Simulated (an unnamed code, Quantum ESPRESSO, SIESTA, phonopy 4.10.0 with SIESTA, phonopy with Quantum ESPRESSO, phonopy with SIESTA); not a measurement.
# NaBe3 (Fm-3m): what a setting does to phonons from forces, part 2 of 2

Aim: how the phonons of NaBe3 (Fm-3m) from displaced cells move with one setting.

Quantum ESPRESSO 7.5; DFT PBEsol, plane waves, GBRV ultrasoft pseudopotentials (first level; the others are named where they enter).

So far, highest optical zone-centre mode (no LO-TO term) (cm⁻¹): step 5 (from forces to phonons, Quantum ESPRESSO PBEsol (own cell)) 434; step 10 (force constants by phonopy, shift 0.001 Å) 472; step 13 (from forces to phonons, shift 0.005 Å) 459; step 16 (from forces to phonons, shift 0.05 Å) 454; step 19 (force constants by phonopy, shift 0.1 Å) 456.

The structure was built from a prototype and need not be the compound's stable phase.

## (21) Forces on displaced atoms, shift 0.2 Å

Input file forces.py:

```python
import os
import numpy as np
from ase.io import read, write
from ase.units import Rydberg
from ase.calculators.siesta import Siesta
from ase.calculators.siesta.parameters import Species
from glob import glob

def calculator(label):
    return Siesta(label='siesta', directory=label, command='mpirun -n 2 siesta < PREFIX.fdf > PREFIX.out', xc='PBEsol', basis_set='DZP',
                  energy_shift=0.02 * Rydberg, mesh_cutoff=800 * Rydberg, spin='non-polarized', pseudo_path=os.path.abspath('pseudo'), symlink_pseudos=True,
                  species=[Species(symbol=e, basis_set='DZP', pseudopotential=e + '.psml') for e in ['Na', 'Be']],
                  fdf_arguments={'kgrid.MonkhorstPack': ['12 0 0 0.0', '0 12 0 0.0', '0 0 12 0.0'], 'SCF.DM.Tolerance': 1e-6, 'MaxSCFIterations': 200, 'SCF.MustConverge': True,
                                 'ElectronicTemperature': '0.1 eV', 'SCF.Mixer.Weight': 0.2, 'SCF.Mixer.History': 8, 'Diag.ParallelOverK': True, 'PAO.Polarization.NonPerturbative': True,
                                 'Grid.CellSampling': ['0.5 0.5 0.0', '0.5 0.0 0.5', '0.0 0.5 0.5']})

forces = []
for name in sorted(glob('POSCAR-*')):
    atoms = read(name, format='vasp')
    atoms.calc = calculator(name.replace('POSCAR', 'disp'))
    forces.append(atoms.get_forces())
    print(name, 'energy', round(atoms.get_potential_energy(), 6), 'eV  largest force', round(float(abs(forces[-1]).max()), 5), 'eV/A', flush=True)
np.save('forces.npy', np.array(forces))
```

Input file POSCAR:

```
Na Be
 1.0000000000000000
    -2.8686786000000004    0.0000000000000000    2.8686786000000004
     0.0000000000000000    2.8686786000000004    2.8686786000000000
    -2.8686786000000004    2.8686786000000004    0.0000000000000000
 Na  Be 
   1   3
Direct
 -0.0000000000000000  0.0000000000000000 -0.0000000000000000
  0.4999999999999999  0.4999999999999999  0.5000000000000001
  0.7500000000000000  0.7500000000000000  0.7500000000000000
  0.2500000000000000  0.2500000000000000  0.2500000000000001
```

Input file displace.py:

```python
import phonopy
from phonopy.interface.calculator import read_crystal_structure, write_supercells_with_displacements

cell, info = read_crystal_structure('POSCAR', interface_mode='vasp')
ph = phonopy.Phonopy(cell, supercell_matrix=[1, 1, 1], primitive_matrix='P')
ph.generate_displacements(distance=0.2)
write_supercells_with_displacements('vasp', ph.supercell, ph.supercells_with_displacements)
ph.save('phonopy_disp.yaml')
print(len(ph.supercells_with_displacements), 'displaced supercells of', len(ph.supercell), 'atoms')
```

Launch:

```sh
$ python displace.py
$ python forces.py
```

The largest force components lie between 0.45 and 1.1 eV/Å.

## (22) Force constants by phonopy, shift 0.2 Å

Input file phonons.py:

```python
import numpy as np
import phonopy

ph = phonopy.load('phonopy_disp.yaml', produce_fc=False, is_nac=False)
f = np.load('forces.npy')
ph.forces = f - f.mean(axis=1, keepdims=True)
ph.produce_force_constants()
ph.symmetrize_force_constants()
ph.run_qpoints([[0, 0, 0]])
print('THz', np.round(ph.qpoints.frequencies[0], 3))
ph.set_irreps([0, 0, 0], degeneracy_tolerance=0.05)
ph.show_irreps()
```

Launch:

```sh
$ python phonons.py
```

The highest optical mode goes from 434 cm⁻¹ in the first run to 457 cm⁻¹ in the same cell.

## (23) Side by side: Quantum ESPRESSO PBEsol GBRV ultrasoft 45 (own cell) and SIESTA PBEsol DZP, shift 0.2 A

Worked out from the results:

| Item | Value |
| --- | --- |
| root-mean-square difference | 26.25 cm⁻¹ |
| largest difference | 31.64 cm⁻¹ |

Optical modes, paired by symmetry label. Frequencies side by side, by row:

```csv
q (reciprocal lattice),mode,Quantum ESPRESSO PBEsol GBRV ultrasoft 45 (own cell) (cm⁻¹),"SIESTA PBEsol DZP, shift 0.2 A (cm⁻¹)"
0 0 0,4,191,167.6
0 0 0,5,191,167.6
0 0 0,6,191,167.6
0 0 0,7,347.8,379.4
0 0 0,8,347.8,379.4
0 0 0,9,347.8,379.4
0 0 0,10,434,456.7
0 0 0,11,434,456.7
0 0 0,12,434,456.7
```

The largest difference on the solved modes is 31.6 cm⁻¹, 7.3 % of the first level's highest frequency, on a mode that goes from 348 to 379 cm⁻¹.

## (24) All levels side by side

Results are set side by side.

Optical modes at the zone centre, no LO-TO term. Levels:

```csv
level,volume (Å³/atom),highest (cm⁻¹),median (cm⁻¹),lowest optical (cm⁻¹),imaginary modes
Quantum ESPRESSO PBEsol GBRV ultrasoft 45 (own cell),11.8,434,347.8,191,0
"SIESTA PBEsol DZP, shift 0.02 A",11.8,455.9,375.5,149.6,0
"SIESTA PBEsol DZP, shift 0.001 A",11.8,471.9,396.5,201,0
"SIESTA PBEsol DZP, shift 0.005 A",11.8,458.8,378.9,160.3,0
"SIESTA PBEsol DZP, shift 0.05 A",11.8,454.2,374.5,152,0
"SIESTA PBEsol DZP, shift 0.1 A",11.8,455.7,376,155.8,0
"SIESTA PBEsol DZP, shift 0.2 A",11.8,456.7,379.4,167.6,0
```

The highest mode spans 434.0 to 471.9 cm⁻¹ over the rows.

## (25) Outcome

```json
{"space group after relaxation": "Fm-3m", "highest and lowest optical mode, Quantum ESPRESSO PBEsol GBRV ultrasoft 45 (own cell)": "434 and 191 cm⁻¹", "highest and lowest optical mode, SIESTA PBEsol DZP, shift 0.02 A": "456 and 150 cm⁻¹", "highest and lowest optical mode, SIESTA PBEsol DZP, shift 0.001 A": "472 and 201 cm⁻¹", "highest and lowest optical mode, SIESTA PBEsol DZP, shift 0.005 A": "459 and 160 cm⁻¹", "highest and lowest optical mode, SIESTA PBEsol DZP, shift 0.05 A": "454 and 152 cm⁻¹", "highest and lowest optical mode, SIESTA PBEsol DZP, shift 0.1 A": "456 and 156 cm⁻¹", "highest and lowest optical mode, SIESTA PBEsol DZP, shift 0.2 A": "457 and 168 cm⁻¹", "highest optical zone-centre mode (no LO-TO term) (first level)": "434.0 cm⁻¹"}
```

What this shows: Beside shift 0.02 A, shift 0.05 A holds all modes within the tolerance of 4 cm⁻¹, while shift 0.001 A moves one by 51.5 cm⁻¹. Against the plane-wave reference shift 0.02 A misses by 7.3 % of its highest frequency (root mean square), an offset that the series doesn't resolve (program, basis, potentials). With Quantum ESPRESSO PBEsol the optical modes of NaBe3 at the zone centre run from 191 to 434 cm⁻¹, so it is stable at Γ. No row of the table has an imaginary mode at the zone centre; other wavevectors were not solved. All members share one cell. Only the limit of small shifts gives harmonic frequencies; anharmonic terms grow as the square of the shift, soonest in soft modes. Linewidths and thermal expansion are left out. In a metal the frequencies hang on the k mesh and the smearing, most of all near Kohn anomalies. The runs are without spin polarisation, although the cell has an odd electron count or an open d or f shell, so a magnetic state was not tested. The unnamed code's run uses PAW files made for PBE under another functional. The structure is a hypothetical one, built on a prototype. The electrons are smeared by 0.1 eV in the forces, which acts like an electron temperature; in a metal or semimetal, modes can move by several per cent with it and with the k mesh.

[Host names and launcher messages were left out of these logs when they were recorded.]

[Logs are printed without paths, hosts, clocks, repeated set-up lines and the standing remarks that a program may print on its own settings, such as how far it seeks lower states.]

[Hosts, paths, dates, database ids (printed as entryN), source tags and the programs' standing remarks are cut or masked in the printed files.]
